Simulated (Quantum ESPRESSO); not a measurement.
# BN(110), H on both faces, stepped through the number of layers, part 3 of 10

Wanted: a table for BN(110), H on both faces against the number of layers, and what can be fitted to it.

Quantum ESPRESSO 7.5; plane-wave DFT, PBE, GBRV ultrasoft pseudopotentials.

So far. Step 2 (Relaxing cell and ions of the reference):  The last row is no step: it is a fresh SCF in the final cell with a new plane-wave basis, +0 meV from the row before.

### 4. Relaxing the ions, 3 layers

What the set-up leaves free in this member is relaxed.

System of this step: BN(110), H on both faces, 3 layers. The cell holds 10 atoms: 4 H, 3 B and 3 N. Cell: a = 3.624 Å, b = 2.562 Å, c = 20.491 Å, α = 90.0°, β = 90.0°, γ = 90.0°. It derives from BN. Vacuum lies along c.

The input, m0.relax.in:

```
&control
  prefix = 'm0.relax'
  outdir = './out'
  pseudo_dir = './pseudo'
  nstep = 80
  forc_conv_thr = 0.0006
  calculation = 'relax'
/
&system
  ibrav = 0
  nat = 10
  ntyp = 3
  ecutwfc = 40
  ecutrho = 200
  occupations = 'smearing'
  smearing = 'fd'
  degauss = 0.002
/
&electrons
  conv_thr = 1e-08
  mixing_beta = 0.4
  electron_maxstep = 120
  mixing_mode = 'plain'
/
&ions
/
ATOMIC_SPECIES
  H   1.0080  h_pbe_v1.4.uspp.F.UPF
  B   10.8100  b_pbe_v1.4.uspp.F.UPF
  N   14.0070  n_pbe_v1.2.uspp.F.UPF
CELL_PARAMETERS angstrom
  3.62362632200000 0.00000000000000 0.00000000000000
  0.00000000000000 2.56232690000000 0.00000000000000
  0.00000000000000 0.00000000000000 20.49063760348631
ATOMIC_POSITIONS crystal
  H   0.809140406900 0.000000000000 0.389742191880
  H   0.420183137200 0.500000000000 0.394913318345
  B   0.000000000000 0.000000000000 0.437475666946
  N   0.250000000000 0.500000000000 0.437475666946
  B   0.500000000000 0.500000000000 0.500000000000
  N   0.750000000000 0.000000000000 0.500000000000
  B   0.000000000000 0.000000000000 0.562524333054
  N   0.250000000000 0.500000000000 0.562524333054
  H   0.420183137200 0.500000000000 0.605086681655
  H   0.809140406900 0.000000000000 0.610257808120
K_POINTS automatic
  6 8 1 0 0 0
```

Launch:

```console
> OMP_NUM_THREADS=1 mpirun -n 4 pw.x -nk 2 -in m0.relax.in > m0.relax.out
```

Log:

```text
[banner, memory and clock lines left out]
Program PWSCF v.7.5 starts

          URL

     Message from routine setup:
     using ibrav=0 with symmetry is DISCOURAGED, use correct ibrav instead

     bravais-lattice index     =            0
     lattice parameter (alat)  =       6.8477  a.u.
     unit-cell volume          =    1283.8965 (a.u.)^3
     number of atoms/cell      =           10
     number of atomic types    =            3
     number of electrons       =        28.00
     number of Kohn-Sham states=           18
     kinetic-energy cutoff     =      40.0000  Ry
     charge density cutoff     =     200.0000  Ry
     scf convergence threshold =      1.0E-08
     mixing beta               =       0.4000
     number of iterations used =            8  plain     mixing
     energy convergence thresh.=      1.0E-04
     force convergence thresh. =      6.0E-04
     Exchange-correlation= SLA  PW   PBE  PBE
                           (   1   4   3   4   0   0   0)
     nstep                     =           80

     celldm(1)=   6.847661  celldm(2)=   0.000000  celldm(3)=   0.000000
     celldm(4)=   0.000000  celldm(5)=   0.000000  celldm(6)=   0.000000

     crystal axes: (cart. coord. in units of alat)
               a(1) = (   1.000000   0.000000   0.000000 )
               a(2) = (   0.000000   0.707117   0.000000 )
               a(3) = (   0.000000   0.000000   5.654733 )

     reciprocal axes: (cart. coord. in units 2 pi/alat)
               b(1) = (  1.000000  0.000000  0.000000 )
               b(2) = (  0.000000  1.414194  0.000000 )
               b(3) = (  0.000000  0.000000  0.176843 )

     PseudoPot. # 1 for H  read from file:
     ./pseudo/h_pbe_v1.4.uspp.F.UPF
     Pseudo is Ultrasoft, Zval =  1.0
     Generated by new atomic code, or converted to UPF format
     Using radial grid of  615 points,  2 beta functions with:
                l(1) =   0
                l(2) =   0
     Q(r) pseudized with  8 coefficients,  rinner =    0.700

     PseudoPot. # 2 for B  read from file:
     ./pseudo/b_pbe_v1.4.uspp.F.UPF
     Pseudo is Ultrasoft + core correction, Zval =  3.0
     Generated by new atomic code, or converted to UPF format
     Using radial grid of  781 points,  4 beta functions with:
                l(1) =   0
                l(2) =   0
                l(3) =   1
                l(4) =   1
     Q(r) pseudized with  8 coefficients,  rinner =    1.100   1.100   1.100

     PseudoPot. # 3 for N  read from file:
     ./pseudo/n_pbe_v1.2.uspp.F.UPF
     Pseudo is Ultrasoft + core correction, Zval =  5.0
     Generated by new atomic code, or converted to UPF format
     Using radial grid of  729 points,  4 beta functions with:
                l(1) =   0
                l(2) =   0
                l(3) =   1
                l(4) =   1
     Q(r) pseudized with  8 coefficients,  rinner =    0.900   0.900   0.900

     atomic species   valence    mass     pseudopotential
     H                 1.00     1.00800     H ( 1.00)
     B                 3.00    10.81000     B ( 1.00)
     N                 5.00    14.00700     N ( 1.00)

      4 Sym. Ops. (no inversion) found

   Cartesian axes

     site n.     atom                  positions (alat units)
         1        H      tau(   1) = (   0.8091404   0.0000000   2.2038878  )
         2        H      tau(   2) = (   0.4201831   0.3535584   2.2331292  )
         3        B      tau(   3) = (   0.0000000   0.0000000   2.4738079  )
         4        N      tau(   4) = (   0.2500000   0.3535584   2.4738079  )
         5        B      tau(   5) = (   0.5000000   0.3535584   2.8273663  )
         6        N      tau(   6) = (   0.7500000   0.0000000   2.8273663  )
         7        B      tau(   7) = (   0.0000000   0.0000000   3.1809246  )
         8        N      tau(   8) = (   0.2500000   0.3535584   3.1809246  )
         9        H      tau(   9) = (   0.4201831   0.3535584   3.4216033  )
        10        H      tau(  10) = (   0.8091404   0.0000000   3.4508447  )

     number of k points=    20  Fermi-Dirac smearing, width (Ry)=  0.0020
                       cart. coord. in units 2pi/alat
        k(    1) = (   0.0000000   0.0000000   0.0000000), wk =   0.0416667
        k(    2) = (   0.0000000   0.1767742   0.0000000), wk =   0.0833333
        k(    3) = (   0.0000000   0.3535484   0.0000000), wk =   0.0833333
        k(    4) = (   0.0000000   0.5303226   0.0000000), wk =   0.0833333
        k(    5) = (   0.0000000  -0.7070968   0.0000000), wk =   0.0416667
        k(    6) = (   0.1666667   0.0000000   0.0000000), wk =   0.0833333
        k(    7) = (   0.1666667   0.1767742   0.0000000), wk =   0.1666667
        k(    8) = (   0.1666667   0.3535484   0.0000000), wk =   0.1666667
        k(    9) = (   0.1666667   0.5303226   0.0000000), wk =   0.1666667
        k(   10) = (   0.1666667  -0.7070968   0.0000000), wk =   0.0833333
        k(   11) = (   0.3333333   0.0000000   0.0000000), wk =   0.0833333
        k(   12) = (   0.3333333   0.1767742   0.0000000), wk =   0.1666667
        k(   13) = (   0.3333333   0.3535484   0.0000000), wk =   0.1666667
        k(   14) = (   0.3333333   0.5303226   0.0000000), wk =   0.1666667
        k(   15) = (   0.3333333  -0.7070968   0.0000000), wk =   0.0833333
        k(   16) = (  -0.5000000   0.0000000   0.0000000), wk =   0.0416667
        k(   17) = (  -0.5000000   0.1767742   0.0000000), wk =   0.0833333
        k(   18) = (  -0.5000000   0.3535484   0.0000000), wk =   0.0833333
        k(   19) = (  -0.5000000   0.5303226   0.0000000), wk =   0.0833333
        k(   20) = (  -0.5000000  -0.7070968   0.0000000), wk =   0.0416667

     Dense  grid:    61301 G-vectors     FFT dimensions: (  32,  24, 180)

     Smooth grid:    43855 G-vectors     FFT dimensions: (  27,  20, 160)

     Initial potential from superposition of free atoms

     starting charge      27.9991, renormalised to      28.0000

     negative rho (up, down):  9.567E-05 0.000E+00
     Starting wfcs are   28 randomized atomic wfcs

     per-process dynamical memory:    32.3 Mb

     Self-consistent Calculation

     iteration #  1     ecut=    40.00 Ry     beta= 0.40
     Davidson diagonalization with overlap
     ethr =  1.00E-02,  avg # of iterations =  3.0

     negative rho (up, down):  1.355E-04 0.000E+00

     total energy              =     -84.64310244 Ry
     estimated scf accuracy    <       1.01945603 Ry

     iteration #  2     ecut=    40.00 Ry     beta= 0.40
     Davidson diagonalization with overlap
     ethr =  3.64E-03,  avg # of iterations =  3.0

     negative rho (up, down):  2.384E-04 0.000E+00

[...]
ethr =  1.00E-06,  avg # of iterations =  2.0

     Threshold (ethr) on eigenvalues was too large:
     Diagonalizing with lowered threshold

     Davidson diagonalization with overlap
     ethr =  1.09E-08,  avg # of iterations =  2.8

     negative rho (up, down):  4.637E-04 0.000E+00

     total energy              =     -84.76856297 Ry
     estimated scf accuracy    <       0.00000421 Ry

     iteration #  2     ecut=    40.00 Ry     beta= 0.40
     Davidson diagonalization with overlap
     ethr =  1.50E-08,  avg # of iterations =  2.0

     negative rho (up, down):  4.639E-04 0.000E+00

     total energy              =     -84.76856334 Ry
     estimated scf accuracy    <       0.00000064 Ry

     iteration #  3     ecut=    40.00 Ry     beta= 0.40
     Davidson diagonalization with overlap
     ethr =  2.28E-09,  avg # of iterations =  1.1

     negative rho (up, down):  4.640E-04 0.000E+00

     total energy              =     -84.76856337 Ry
     estimated scf accuracy    <       0.00000014 Ry

     iteration #  4     ecut=    40.00 Ry     beta= 0.40
     Davidson diagonalization with overlap
     ethr =  5.14E-10,  avg # of iterations =  1.8

     negative rho (up, down):  4.640E-04 0.000E+00

     total energy              =     -84.76856338 Ry
     estimated scf accuracy    <          7.3E-09 Ry

     iteration #  5     ecut=    40.00 Ry     beta= 0.40
     Davidson diagonalization with overlap
     ethr =  2.61E-11,  avg # of iterations =  2.0

     negative rho (up, down):  4.639E-04 0.000E+00

     total energy              =     -84.76856338 Ry
     estimated scf accuracy    <          7.9E-10 Ry

     iteration #  6     ecut=    40.00 Ry     beta= 0.40
     Davidson diagonalization with overlap
     ethr =  2.82E-12,  avg # of iterations =  2.1

     negative rho (up, down):  4.639E-04 0.000E+00

     End of self-consistent calculation

          k = 0.0000 0.0000 0.0000 (  5461 PWs)   bands (ev):

   -21.1226 -19.0320 -16.8296 -10.3707  -9.9712  -8.9764  -8.0031  -7.2917
    -5.9233  -5.4027  -4.0644  -3.4146  -2.4131  -2.3467   2.1087   2.5640
     3.1923   4.1105

          k = 0.0000 0.1768 0.0000 (  5439 PWs)   bands (ev):

   -20.8859 -18.8415 -16.7233 -10.1877  -9.7911  -8.8644  -7.8204  -7.1975
    -6.9116  -5.4360  -4.9385  -3.6565  -3.2057  -2.4645   2.4484   2.8839
     3.5561   4.4464

          k = 0.0000 0.3535 0.0000 (  5504 PWs)   bands (ev):

   -20.1976 -18.3203 -16.5423  -9.8810  -9.2970  -8.8320  -8.4425  -7.4804
    -7.0623  -6.0660  -5.9821  -5.0410  -3.8867  -2.7151   3.2871   3.8122
     4.5765   5.2503

          k = 0.0000 0.5303 0.0000 (  5450 PWs)   bands (ev):

   -19.1515 -17.6678 -16.7370 -10.2553  -9.7437  -8.9260  -8.1900  -7.4721
    -7.4540  -6.3926  -5.9662  -5.8888  -4.4245  -3.2350   3.9704   4.2784
     5.5089   5.7791

          k = 0.0000-0.7071 0.0000 (  5434 PWs)   bands (ev):

   -18.2629 -17.3339 -17.3320 -10.3576 -10.0853  -9.4785  -7.7377  -7.3729
    -7.3125  -6.8443  -5.8023  -5.7816  -4.7164  -3.6201   3.2908   5.1498
     5.8564   7.1519

          k = 0.1667 0.0000 0.0000 (  5472 PWs)   bands (ev):

   -20.9247 -18.9462 -17.2088 -11.1593  -9.9479  -8.6746  -8.1457  -6.1042
    -5.8856  -5.7379  -4.0345  -2.9010  -2.8987  -2.6648   2.3604   2.8353
     3.5002   4.4090

          k = 0.1667 0.1768 0.0000 (  5448 PWs)   bands (ev):

   -20.6909 -18.7583 -17.0774 -10.9397  -9.7791  -8.6929  -7.9335  -6.6855
    -6.0086  -5.9971  -4.8339  -3.7179  -3.0244  -2.8935   2.6992   3.1499
     3.8634   4.7372

          k = 0.1667 0.3535 0.0000 (  5481 PWs)   bands (ev):

   -20.0139 -18.2450 -16.8003 -10.3320  -9.4177  -9.4030  -7.5914  -7.3830
    -7.1158  -6.4108  -5.4700  -5.0260  -3.7565  -2.9832   3.5743   4.0337
     4.9047   5.6180

          k = 0.1667 0.5303 0.0000 (  5499 PWs)   bands (ev):

   -18.9987 -17.6054 -16.7975 -10.4752  -9.6716  -9.5695  -8.4721  -7.8665
    -6.8330  -6.5535  -5.6787  -5.6188  -4.3530  -3.2981   4.4516   4.5974
     5.7824   5.9304

          k = 0.1667-0.7071 0.0000 (  5498 PWs)   bands (ev):

   -18.1815 -17.2801 -17.2214 -10.3356 -10.1974 -10.1026  -8.5757  -7.6404
    -6.5664  -6.3023  -6.1515  -5.8249  -4.4208  -3.5645   4.1006   5.0804
     5.5391   7.1819

          k = 0.3333 0.0000 0.0000 (  5466 PWs)   bands (ev):

   -20.3647 -18.7602 -18.1332 -11.3172 -11.1708  -8.4125  -7.6815  -5.7261
    -5.2072  -4.8286  -3.9734  -3.4462  -3.4444  -2.8647   3.0469   3.5969
     4.4140   5.2029

          k = 0.3333 0.1768 0.0000 (  5458 PWs)   bands (ev):

   -20.1415 -18.5782 -17.9541 -11.1224 -10.9470  -8.4168  -7.4993  -6.6702
    -5.1742  -5.1713  -4.6080  -4.5626  -3.4823  -2.8353   3.3899   3.8849
     4.7735   5.5092

          k = 0.3333 0.3535 0.0000 (  5481 PWs)   bands (ev):

   -19.5048 -18.0835 -17.4887 -10.6624 -10.3180  -9.1309  -8.0621  -7.0712
    -6.9304  -6.2255  -4.9764  -4.8593  -3.5364  -3.4353   4.2489   4.6469
     5.8062   6.3262

          k = 0.3333 0.5303 0.0000 (  5507 PWs)   bands (ev):

   -18.6022 -17.4738 -17.0328 -10.9597 -10.0009  -9.6205  -9.0887  -8.4101
    -6.5669  -6.3271  -5.7019  -5.0861  -4.0627  -3.4629   5.0968   5.5114
     6.5135   6.5945

          k = 0.3333-0.7071 0.0000 (  5520 PWs)   bands (ev):

   -18.0053 -17.1678 -16.9726 -11.0959 -11.0072  -9.7875  -8.8603  -8.1763
    -6.9160  -6.0834  -5.8348  -5.5835  -4.1582  -3.4327   5.4800   5.6975
     5.8121   7.0436

          k =-0.5000 0.0000 0.0000 (  5482 PWs)   bands (ev):

   -19.7903 -18.8854 -18.6584 -11.6465 -11.1776  -8.8767  -7.3089  -5.1041
    -4.5322  -4.4713  -4.2402  -3.9423  -3.6160  -3.1219   3.7711   4.2894
     4.6751   5.4239

          k =-0.5000 0.1768 0.0000 (  5468 PWs)   bands (ev):

   -19.5864 -18.6718 -18.4800 -11.4057 -11.0016  -8.8143  -7.1575  -6.1312
    -5.3985  -5.1159  -4.7660  -3.9565  -3.3765  -3.3437   4.0273   4.5669
     5.1255   5.7546

          k =-0.5000 0.3535 0.0000 (  5486 PWs)   bands (ev):

   -19.0217 -18.0727 -17.9964 -10.7081 -10.6121  -9.1497  -8.2388  -6.8934
    -6.7555  -6.6161  -4.9400  -4.1857  -3.8134  -3.4163   4.6380   5.2373
     6.0674   6.6591

          k =-0.5000 0.5303 0.0000 (  5484 PWs)   bands (ev):

   -18.2949 -17.4041 -17.2750 -10.9517 -10.5464  -9.7012  -9.0797  -8.4892
    -6.6202  -6.3575  -5.7344  -4.8452  -3.8397  -3.5681   5.3916   5.8825
     6.5922   7.3543

          k =-0.5000-0.7071 0.0000 (  5552 PWs)   bands (ev):

   -17.9092 -17.1090 -16.8299 -11.5374 -11.3564  -9.4922  -8.8618  -8.4361
    -7.3772  -5.8199  -5.8016  -5.3928  -4.2015  -3.3587   6.0820   6.2180
     6.3257   6.6504

     the Fermi energy is     0.3712 ev

!    total energy              =     -84.76856338 Ry
     estimated scf accuracy    <          5.9E-11 Ry
     smearing contrib. (-TS)   =       0.00000000 Ry
     internal energy E=F+TS    =     -84.76856338 Ry

     The total energy is F=E-TS. E is the sum of the following terms:
     one-electron contribution =   -1151.41607600 Ry
     hartree contribution      =     582.76703531 Ry
     xc contribution           =     -28.46104967 Ry
     ewald contribution        =     512.34152698 Ry

     convergence has been achieved in   6 iterations

     negative rho (up, down):  4.639E-04 0.000E+00

     Forces acting on atoms (cartesian axes, Ry/au):

     atom    1 type  1   force =    -0.00016673    0.00000000   -0.00056178
     atom    2 type  1   force =    -0.00014760    0.00000000   -0.00039512
     atom    3 type  2   force =    -0.00033424    0.00000000    0.00017630
     atom    4 type  3   force =     0.00050296    0.00000000    0.00052121
     atom    5 type  2   force =     0.00027224    0.00000000    0.00000000
     atom    6 type  3   force =     0.00001899    0.00000000    0.00000000
     atom    7 type  2   force =    -0.00033424    0.00000000   -0.00017630
     atom    8 type  3   force =     0.00050296    0.00000000   -0.00052121
     atom    9 type  1   force =    -0.00014760    0.00000000    0.00039512
     atom   10 type  1   force =    -0.00016673    0.00000000    0.00056178

     Total force =
```

Run time: 52 s. Hardware: 4 MPI ranks of Arm Neoverse V2, shared host; peak memory 0.31 GiB.

Relaxation path:

| step | energy less that of the first step (eV) | largest force (eV/Å) |
| --- | --- | --- |
| 1 | 0.0000 | 1.4748 |
| 2 | -0.0807 | 0.9167 |
| 3 | -0.1358 | 0.3489 |
| 4 | -0.1461 | 0.2567 |
| 5 | -0.1540 | 0.2167 |
| 6 | -0.1603 | 0.2091 |
| 7 | -0.1638 | 0.1141 |
| 8 | -0.1645 | 0.0333 |
| 9 | -0.1647 | 0.0357 |
| 10 | -0.1648 | 0.0302 |
| 11 | -0.1649 | 0.0186 |

The atoms that moved most (Å):

| atom | dx | dy | dz | length |
| --- | --- | --- | --- | --- |
| H10 | 0.051 | 0.000 | 0.070 | 0.086 |
| H1 | 0.051 | 0.000 | -0.070 | 0.086 |
| H9 | -0.040 | 0.000 | -0.069 | 0.080 |
| H2 | -0.040 | 0.000 | 0.069 | 0.080 |
| N4 | -0.020 | 0.000 | 0.038 | 0.043 |
| N8 | -0.020 | 0.000 | -0.038 | 0.043 |
| B5 | 0.016 | 0.000 | 0.000 | 0.016 |
| B7 | 0.000 | 0.000 | 0.006 | 0.006 |

The relaxation lowers the energy by 16 meV an atom.

Numbers from this step:

- free energy: -1153.3351 eV
- Fermi energy: 0.3712 eV

(Continued in part 4 of 10.)

[Logs are printed without paths, hosts, clocks, repeated set-up lines and the standing remarks that a program may print on its own settings, such as how far it seeks lower states.]

[Hosts, paths, dates, database ids (printed as entryN), source tags and the programs' standing remarks are cut or masked in the printed files.]

[Maps of the electrostatic potential energy from the unnamed code leave out the sawtooth potential of an applied field or a dipole correction, so their vacuum need not be flat; planar profiles and work functions include it.]
